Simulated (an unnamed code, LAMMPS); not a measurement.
# Liquid Na2CO3 at 1100 K (174 atoms): from LDA to hybrid functionals, part 2 of 4

Aim: see how levels and forces of liquid Na2CO3 at 1100 K (174 atoms) change from semilocal to hybrid functionals, and at what cost.

unnamed code; Kohn-Sham DFT, PBE, PAW (set soft_2), plane waves.

The cell: 29 C, 87 O and 58 Na. The network of bonds at the start is that of the classical potential that made the cell. Only the Γ point is sampled, in a cell whose shortest periodic width is 14 Å.

So far. Step 3 (Plane-wave single point): The r.m.s. force component of 2.4 eV/Å and the pressure of 6.2 GPa set the scale for the differences below.

## 4. Functional HSE06

HSE06 mixes in a quarter of exact exchange at short range, which counters self-interaction, at a higher cost.

This step: Kohn-Sham DFT, HSE06, PAW (set soft_2), plane waves (unnamed code).

input.yaml

```yaml
crystal:
  lattice:
    - [13.69749, 0.0, 0.0]
    - [0.0, 13.69749, 0.0]
    - [0.0, 0.0, 13.69749]
  atoms:
    [... the 174 atom lines of step 3 ...]
kpoints:
  mp_grid: { grid: [1, 1, 1] }
hamiltonian:
  xc: hse06
scf:
  occupations: { method: fixed }
output:
  forces: true
  stress: true
  populations: true
  dos:
    method: { smearing: { sigma: 0.08 } }
    de: 0.1
    projected: { site_lists: { C: [C], Na: [Na], O: [O] } }
  eigenvalues: true
```

Command:

```console
$ dft run input.yaml --threads 6 --pin off --max-ram 102400MiB --backend cuda --events-out ev --progress --plain --runs-dir out
```

What it wrote:

```text
Warning: output.stress: scf.convergence.dr2_threshold = 1e-7 eV (the SCF's general default) is looser than the 1.6e-9 eV advised for a printed stress (1e-10 eV for each atom of the cell: 174, of which 16 are counted). What an SCF threshold leaves in a stress goes as its square root, and in the free energy as the threshold itself, and one threshold admits the most on a small cell: [...]
Warning: output.stress: scf.exx.energy_threshold = 1e-6 eV is looser than the 1.6e-7 eV advised for a stress under a hybrid functional (1e-8 eV for each atom of the cell: 174, of which 16 are counted). Every SCF of the exchange loop can meet its threshold on dr2 while the loop round them stops early: [...]
[...]
davidson cushion auto → on  (no smearing: the cushion is to keep the highest requested band from converging to the state above it; pin scf.eigensolver.cushion to override)
[...]
GPU FFT provider: cuFFT
GPU libraries: cuBLAS 13.8.2, cuFFT 12.4.0, cuSOLVER 12.3.4
Crystal: 174 atoms, lattice volume = 2569.940 Å³
Basis set: ecut = 420 eV, 50181 PW (Γ), exchange–correlation on 192×192×192 points (8 copies of the dense FFT grid, shifted against one another)
Bands: 754, of which v1, the nominal top of the filled ones, is band 580 counted from 1 (579 counted from 0)
Symmetry: 1 space group operations
[...]
k-points: 1
[...]
GPU buffer pool allocated for 884736 grid points (all kernels)
[...]
SCF iter   1: F=—  HF=-142895.414140 eV  |F-HF|=—  |Δ(HF+E_count)|=         —  Δρ=2.83e-3  dr2=4.71e-1  ethr=1.77e-3  ⟨swp⟩=10.0  Hψ=4412  notcnv=0  reapply=1
[...]
SCF iter   6: F=—  HF=-142895.394480 eV  |F-HF|=—  |Δ(HF+E_count)|=   7.79e-4  Δρ=7.91e-5  dr2=1.23e-4  ethr=6.42e-8  ⟨swp⟩=4.0  Hψ=2211  notcnv=0
SCF iter   7: F=-142895.394644 eV  HF=-142895.394629 eV  |F-HF|=1.51e-5  |Δ(HF+E_count)|=   1.49e-4  Δρ=3.26e-5  dr2=2.02e-5  ethr=1.06e-8  ⟨swp⟩=4.0  Hψ=2173  notcnv=0
SCF 1 stopped early in 7 iterations: F = -142895.394644 eV  dr2 = 2.02e-5
[...]
GPU FFT provider: cuFFT
GPU libraries: cuBLAS 13.8.2, cuFFT 12.4.0, cuSOLVER 12.3.4
[...]
GPU buffer pool allocated for 884736 grid points (all kernels)
[...]
Exchange kernel: α = 0.2500, screened, ω = 0.2079 Å⁻¹, Wigner–Seitz truncation, v(0) = 1013.0258 eV·Å³, q-mesh 1×1×1, nearest image of the exchange supercell L = 13.70 Å, pair-density grid 72×72×72, without the augmentation charges, whose exchange is taken in its separable form (sized by the pseudopotential files, [...]
Frozen-core exchange: fock
SCF iter   1: F=—  HF=-142887.419845 eV  |F-HF|=—  |Δ(HF+E_count)|=         —  Δρ=9.05e-3  dr2=1.68e0  ethr=1.74e-8  ⟨swp⟩=12.0  Hψ=6279  notcnv=0  reapply=2
[...]
SCF iter   6: F=—  HF=-142887.133100 eV  |F-HF|=—  |Δ(HF+E_count)|=   1.30e-3  Δρ=2.95e-4  dr2=2.50e-3  ethr=1.74e-8  ⟨swp⟩=5.0  Hψ=2857  notcnv=0
SCF iter   7: F=-142887.132475 eV  HF=-142887.132508 eV  |F-HF|=3.37e-5  |Δ(HF+E_count)|=   5.92e-4  Δρ=4.81e-5  dr2=5.31e-5  ethr=1.74e-8  ⟨swp⟩=4.0  Hψ=2451  notcnv=0
SCF 2 stopped early in 7 iterations: F = -142887.132475 eV  dr2 = 5.31e-5
  Residual-converged pass: ⟨swp⟩=4.0  Hψ=2060  notcnv=0  max |occ|·‖R‖ = 6.1e-6 eV (tolerance 6.7e-6 eV)  dr2=5.30e-5  dr2_onsite=1.87e-6  max |Δocc| = 0.0e0
hybrid outer 1: dexx = +3.838e-1 eV, tail = 4.87e-4 eV
GPU FFT provider: cuFFT
GPU libraries: cuBLAS 13.8.2, cuFFT 12.4.0, cuSOLVER 12.3.4
GPU buffer pool allocated for 884736 grid points (all kernels)
[...]
Frozen-core exchange: fock
SCF iter   1: F=—  HF=-142887.127080 eV  |F-HF|=—  |Δ(HF+E_count)|=         —  Δρ=5.38e-5  dr2=3.85e-5  ethr=2.10e-7  ⟨swp⟩=6.0  Hψ=1938  notcnv=0
[...]
SCF iter   6: F=—  HF=-142887.127077 eV  |F-HF|=—  |Δ(HF+E_count)|=   1.76e-8  Δρ=7.63e-7  dr2=1.57e-8  ethr=2.09e-11 (applied; sched 4.63e-12)  ⟨swp⟩=4.0  Hψ=1723  notcnv=0
SCF iter   7: F=-142887.127077 eV  HF=-142887.127077 eV  |F-HF|=3.78e-10  |Δ(HF+E_count)|=   3.17e-9  Δρ=1.70e-7  dr2=1.46e-9  ethr=1.10e-11 (applied; sched 1.11e-12)  ⟨swp⟩=3.0  Hψ=1665  notcnv=0
SCF 3 converged in 7 iterations: F = -142887.127077 eV  dr2 = 1.46e-9
[...]
hybrid outer 2: dexx = +1.059e-5 eV, tail = 5.82e-8 eV, Δε = 2.21e-3 eV (about 2.64e-5 eV left of the loop's levels), ΔF = 7.89e-3 eV/Å (tail 4.67e-4)
hybrid SCF converged: 2 outer / 14 inner (+7 warm-up), last move |dexx| = 1.06e-5 eV, tail = 5.82e-8 eV
Stability not checked: this state was not tested for a lower state beside it, because the functional holds exact exchange (a hybrid, or Hartree-Fock), whose exchange loop this test does not read (fock_operator; see scf.lower_state_search)
Free energy (F): -142887.127077 eV
Frozen-core exchange: fock
[...]
Internal energy: -142887.127077 eV  (E = F + TS)
E sigma→0 (E₀):  -142887.127077 eV
Fermi energy:    2.299825 eV
[...]
Σ components = -142887.127077   (vs F -142887.127077, Δ=0.00e0)
--- Forces (eV/Å), atoms counted from 1 ---
  atom   1  C      2.72141513    -0.27621963    -0.43967110
  atom   2  O     -0.64029784     0.94784027    -0.89809086
  atom   3  O      0.10937811    -1.03668198     0.39297931
  atom   4  O     -2.73400437    -0.25305410     1.39227220
[...]
atom 174  Na     0.06240164    -0.35472595    -0.17606417
  max |Σ_I F_I| component: 4.08e-4 eV/Å
--- Stress (GPa, compression-positive) ---
        2.171381       0.722582       0.669114
        0.722582       4.015770       2.077244
        0.669112       2.077243       3.249494
  P = ⅓ Tr σ = 3.1455 GPa (31.455 kbar)
--- Band table (eV) ---
[...]
--- Löwdin populations: 174 sites ---
  site symbol       q [e]
     0      C      3.2901
     1      O      6.6764
     2      O      6.6778
[...]
173     Na      8.1870
  spilling = 0.006990 (of n_electrons = 1160.000000)
```

Elapsed: 2.2 min, on 1 × NVIDIA H100 80GB HBM3 with 6 threads of AMD EPYC 7R13 (Zen 3), shared host; peak memory 8.8 GiB.

That memory is the host's; the program planned up to 9.3 GiB on the GPU.

The program notes that the exchange threshold is loose for the stress and the SCF threshold is loose for the stress.

Forces differ from the reference by 420 meV/Å r.m.s., 18 % of their size; the pressure by -3.0 GPa and the gap by +1.6 eV. It took 2.2 min and 21 cycles; the reference's time can't be set against it, since the two runs asked for unlike analyses.

Numbers from this run:

```yaml
free_energy: -142887.1271 eV
free_energy_per_atom: -821.1904 eV/atom
scf_cycles: 21
pressure: 3.146 GPa
r_m_s_force_component: 2.226 eV/Å
longest_force: 12.06 eV/Å
fermi_energy: 2.3 eV
spacing_of_highest_filled_and_lowest_empty_level: 2.483 eV
spilling_of_the_projection: 0.00699
```

Length of the force by element and coordination:

```
element  coordination  atoms  mean length of the force (eV/Å)  spread  least   most
      C           all     29                             4.78    1.92   2.01   10.6
     Na           all     58                            0.689   0.305  0.113   1.43
     Na             2      1                            0.479       0  0.479  0.479
     Na             3      2                            0.541   0.153  0.388  0.694
     Na             4      7                            0.748   0.334  0.220   1.30
     Na             5     21                            0.716   0.335  0.177   1.43
     Na             6     19                            0.619   0.273  0.113   1.14
     Na             7      7                            0.790   0.263  0.264   1.13
     Na             8      1                            0.818       0  0.818  0.818
      O           all     87                             3.89    2.31  0.469   12.1
      O             3      7                             3.60    1.81   1.95   7.18
      O             4     35                             4.01    2.21   1.45   12.1
      O             5     32                             3.65    2.35  0.469   9.66
      O             6     13                             4.31    2.61   1.47   10.7
```

Löwdin charges by element and coordination (they lack the spilled electrons, 0.047 e an atom on average):

```
element  coordination  atoms  mean charge (e)  spread   least    most
      C           all     29            0.706  0.0224    0.67   0.767
     Na           all     58            0.808  0.0155   0.785   0.850
     Na             2      1            0.849       0   0.849   0.849
     Na             3      2            0.825  0.0074   0.818   0.833
     Na             4      7            0.817  0.0146   0.803   0.850
     Na             5     21            0.806  0.0126   0.791   0.838
     Na             6     19            0.803  0.0116   0.786   0.836
     Na             7      7            0.811  0.0205   0.785   0.843
     Na             8      1            0.821       0   0.821   0.821
      O           all     87           -0.681  0.0373  -0.763  -0.607
      O             3      7           -0.693  0.0328  -0.743  -0.631
      O             4     35           -0.672   0.041  -0.763  -0.607
      O             5     32           -0.685  0.0343  -0.757  -0.622
      O             6     13           -0.690  0.0302  -0.730  -0.648
```

States in the cell by windows of 1 eV, zero at the Fermi level; the larger projections on atomic orbitals stand beside the total:

| from (eV) | to (eV) | total | O p | Na s | C p | O s |
| --- | --- | --- | --- | --- | --- | --- |
| -18 | -11 | 0.0 | 0.0 | 0.0 | 0.0 | 0.0 |
| -11 | -10 | 0.5 | 0.3 | 0.0 | 0.0 | 0.1 |
| -10 | -9 | 39.8 | 22.9 | 1.6 | 0.4 | 10.8 |
| -9 | -8 | 48.9 | 29.5 | 1.0 | 9.0 | 7.1 |
| -8 | -7 | 100.7 | 66.3 | 1.2 | 19.3 | 12.2 |
| -7 | -6 | 42.1 | 27.2 | 0.4 | 9.8 | 4.0 |
| -6 | -5 | 0.0 | 0.0 | 0.0 | 0.0 | 0.0 |
| -5 | -4 | 13.5 | 12.7 | 0.6 | 0.0 | 0.0 |
| -4 | -3 | 104.6 | 99.8 | 2.7 | 0.3 | 0.3 |
| -3 | -2 | 103.7 | 100.6 | 1.1 | 0.3 | 0.2 |
| -2 | -1 | 49.4 | 48.5 | 0.3 | 0.1 | 0.1 |
| -1 | 0 | 17.4 | 17.1 | 0.1 | 0.0 | 0.0 |
| 0 | 1 | 1.3 | 1.3 | 0.0 | 0.0 | 0.0 |
| 1 | 2 | 0.0 | 0.0 | 0.0 | 0.0 | 0.0 |
| 2 | 3 | 2.6 | 0.2 | 1.8 | 0.1 | 0.3 |
| 3 | 4 | 10.1 | 1.1 | 6.3 | 0.8 | 0.8 |
| 4 | 5 | 22.3 | 2.1 | 14.2 | 1.7 | 1.4 |

The curve was stored every 0.10 eV, coarse against its broadening of 0.08 eV, so these counts are rough.

With fixed occupations the program's Fermi level is the highest filled level; weight inside the gap is the broadening of levels at its edges.

Between -26 and -18 eV lie 414 more states.

The stored curve holds about 936 of the 1160 electrons; the rest, give or take the few that broadening carries across the Fermi level, lie in deeper levels below its range.

The levels nearest the highest filled one (over half full), pooled over k-points and spins:

```csv
level less the highest filled one (eV),occupation
-0.938,2
-0.884,2
-0.829,2
-0.770,2
-0.491,2
0,2
2.48,0
3.00,0
3.56,0
3.58,0
3.77,0
3.95,0
```

## 5. Functional r2SCAN (500 eV)

The meta-GGA r2SCAN uses the kinetic energy density as well as the density and its gradient. Besides, the cutoff goes from 420 to 500 eV.

This step: Kohn-Sham DFT, r2SCAN, PAW (set soft_2), plane waves (unnamed code).

Changes to input.yaml since step 4:

```diff
@@ -10,3 +10,3 @@
 hamiltonian:
-  xc: hse06
+  xc: r2scan
 scf:
```

What it wrote:

```text
[...]
GPU FFT provider: cuFFT
GPU libraries: cuBLAS 13.8.2, cuFFT 12.4.0, cuSOLVER 12.3.4
Crystal: 174 atoms, lattice volume = 2569.940 Å³
Basis set: ecut = 500 eV, 65117 PW (Γ), exchange–correlation on 400×400×400 points (64 copies of the dense FFT grid, shifted against one another)
Bands: 754, of which v1, the nominal top of the filled ones, is band 580 counted from 1 (579 counted from 0)
Symmetry: 1 space group operations
[...]
k-points: 1
[...]
GPU buffer pool allocated for 1000000 grid points (all kernels)
[...]
SCF iter   1: F=—  HF=-143150.085410 eV  |F-HF|=—  |Δ(HF+E_count)|=         —  Δρ=1.01e-2  dr2=2.34e0  dr2_τ=1.75e1  ethr=1.77e-3  ⟨swp⟩=5.0  Hψ=2519  notcnv=0  defer=172
[...]
SCF iter  10: F=—  HF=-143152.308058 eV  |F-HF|=—  |Δ(HF+E_count)|=   6.83e-7  Δρ=3.83e-6  dr2=3.56e-7  dr2_τ=4.87e-8  ethr=9.18e-11  ⟨swp⟩=3.0  Hψ=1320  notcnv=0  defer=166
SCF iter  11: F=-143152.308058 eV  HF=-143152.308058 eV  |F-HF|=1.41e-8  |Δ(HF+E_count)|=   1.09e-7  Δρ=9.18e-7  dr2=2.28e-8  dr2_τ=3.07e-9  ethr=8.62e-12  ⟨swp⟩=13.0  Hψ=4806  notcnv=0
SCF 1 converged in 11 iterations: F = -143152.308058 eV  dr2 = 2.28e-8
[...]
SCF converged after 11 iterations
Free energy (F): -143152.308058 eV
[...]
Internal energy: -143152.308058 eV  (E = F + TS)
E sigma→0 (E₀):  -143152.308058 eV
Fermi energy:    3.151170 eV
[...]
Σ components = -143152.308058   (vs F -143152.308058, Δ=0.00e0)
--- Forces (eV/Å), atoms counted from 1 ---
  atom   1  C      2.69827540    -0.28482702    -0.42662352
  atom   2  O     -0.98530485     1.27836882    -0.99490573
  atom   3  O     -0.00861861    -1.38780234     0.67825598
  atom   4  O     -2.24717390    -0.21568283     1.18659767
[...]
atom 174  Na     0.04966028    -0.37151269    -0.21274662
  max |Σ_I F_I| component: 3.74e-4 eV/Å
--- Stress (GPa, compression-positive) ---
        2.701463       0.750409       0.748467
        0.750409       4.118264       2.189329
        0.748467       2.189329       3.688796
  P = ⅓ Tr σ = 3.5028 GPa (35.028 kbar)
--- Band table (eV) ---
[...]
--- Löwdin populations: 174 sites ---
  site symbol       q [e]
     0      C      3.3010
     1      O      6.6706
     2      O      6.6717
[...]
173     Na      8.1936
  spilling = 0.006915 (of n_electrons = 1160.000000)
```

Elapsed: 6.9 s, on 1 × NVIDIA H100 80GB HBM3 with 6 threads; peak memory 1.7 GiB.

That memory is the host's; the program planned up to 8.5 GiB on the GPU.

Forces differ from the reference by 224 meV/Å r.m.s., 9.4 % of their size; the pressure by -2.7 GPa and the gap by +0.45 eV. It took 6.9 s and 11 cycles; the reference's time can't be set against it, since the two runs asked for unlike analyses.

## 6. Functional LDA

LDA has no gradient correction and tends to overbind.

This step: Kohn-Sham DFT, LDA, PAW (set soft_2), plane waves (unnamed code).

Changes to input.yaml since step 5:

```diff
@@ -10,3 +10,3 @@
 hamiltonian:
-  xc: r2scan
+  xc: lda
 scf:
```

What it wrote:

```text
[...]
GPU FFT provider: cuFFT
GPU libraries: cuBLAS 13.8.2, cuFFT 12.4.0, cuSOLVER 12.3.4
Crystal: 174 atoms, lattice volume = 2569.940 Å³
Basis set: ecut = 420 eV, 50181 PW (Γ)
Bands: 754, of which v1, the nominal top of the filled ones, is band 580 counted from 1 (579 counted from 0)
Symmetry: 1 space group operations
[...]
k-points: 1
[...]
GPU buffer pool allocated for 884736 grid points (all kernels)
[...]
SCF iter   1: F=—  HF=-140453.839183 eV  |F-HF|=—  |Δ(HF+E_count)|=         —  Δρ=1.10e-2  dr2=2.70e0  ethr=1.77e-3  ⟨swp⟩=5.0  Hψ=2518  notcnv=0  defer=172
[...]
SCF iter  10: F=—  HF=-140452.861861 eV  |F-HF|=—  |Δ(HF+E_count)|=   6.83e-7  Δρ=6.12e-6  dr2=9.54e-7  ethr=2.86e-10  ⟨swp⟩=3.0  Hψ=1049  notcnv=0  defer=170
SCF iter  11: F=-140452.861862 eV  HF=-140452.861862 eV  |F-HF|=1.98e-8  |Δ(HF+E_count)|=   2.14e-7  Δρ=1.80e-6  dr2=9.58e-8  ethr=8.62e-12  ⟨swp⟩=12.0  Hψ=4497  notcnv=0
SCF 1 converged in 11 iterations: F = -140452.861862 eV  dr2 = 9.58e-8
[...]
SCF converged after 11 iterations
Free energy (F): -140452.861862 eV
[...]
Internal energy: -140452.861862 eV  (E = F + TS)
E sigma→0 (E₀):  -140452.861862 eV
Fermi energy:    3.159634 eV
[...]
Σ components = -140452.861862   (vs F -140452.861862, Δ=0.00e0)
--- Forces (eV/Å), atoms counted from 1 ---
  atom   1  C      2.66452494    -0.24587383    -0.47426730
  atom   2  O     -0.83595332     1.19578785    -0.92751963
  atom   3  O      0.00464040    -1.23659001     0.53144488
  atom   4  O     -2.30211583    -0.15759306     1.20842246
[...]
atom 174  Na     0.05621175    -0.30458116    -0.11607440
  max |Σ_I F_I| component: 1.45e-4 eV/Å
--- Stress (GPa, compression-positive) ---
        0.462665       0.674460       0.710992
        0.674460       2.069121       2.094233
        0.710992       2.094233       1.501531
  P = ⅓ Tr σ = 1.3444 GPa (13.444 kbar)
--- Band table (eV) ---
[...]
--- Löwdin populations: 174 sites ---
  site symbol       q [e]
     0      C      3.3616
     1      O      6.6271
     2      O      6.6280
[...]
173     Na      8.2205
  spilling = 0.007236 (of n_electrons = 1160.000000)
```

Run time: 4.8 s. Hardware: 1 × NVIDIA H100 80GB HBM3 with 6 threads; peak memory 1.4 GiB; 8 s of CPU time.

That memory is the host's; the program planned up to 7.1 GiB on the GPU.

Forces differ from the reference by 321 meV/Å r.m.s., 14 % of their size; the pressure by -4.8 GPa and the gap by -0.13 eV.

[end of part 2 of 4]

[Logs are printed without paths, hosts, clocks, repeated set-up lines and the standing remarks that a program may print on its own settings, such as how far it seeks lower states.]

[Hosts, paths, dates, database ids (printed as entryN), source tags and the programs' standing remarks are cut or masked in the printed files.]
